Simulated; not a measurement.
The electronic bands computed for (6,3) C nanotube.

Computed with an electronic-structure code: DFT r2SCAN, plane waves, PAW; bands of a perfect wire at the PBE geometry. Settings: cutoff 500 eV, 1×1×6 k-mesh, Fermi-Dirac occupations, smearing width 0.05 eV, PAW set soft 2. The program's warnings: k point list ram cut and slots ram shed.

Electronic bands along the path, in eV, zero at the Fermi level; v1 is the highest filled band, c1 the lowest empty one:

```
  point     v4     v3     v2     v1    c1    c2    c3    c4
      Γ  -1.66  -1.66  -0.23  -0.23  0.22  0.22  1.04  1.04
halfway  -1.72  -1.61  -1.11  -0.48  0.52  0.80  0.99  0.99
      Z  -1.89  -1.89  -1.09  -1.09  0.73  0.73  1.09  1.09
```

Question: Read off the main features.

The path shows a direct gap of 0.06 eV (valence top between Γ and Z, conduction bottom between Γ and Z). The 336 valence electrons fill 168 bands exactly, which allows a gap.

Run time: 19 min on 4 threads of AMD EPYC 9R14 (Zen 4), shared host (SCF and bands, r2SCAN, C, 84 atoms, k-mesh 1×1×6, cutoff 500 eV).

[Logs are printed without paths, hosts, clocks, repeated set-up lines and the standing remarks that a program may print on its own settings, such as how far it seeks lower states.]

[Hosts, paths, dates, database ids (printed as entryN), source tags and the programs' standing remarks are cut or masked in the printed files.]
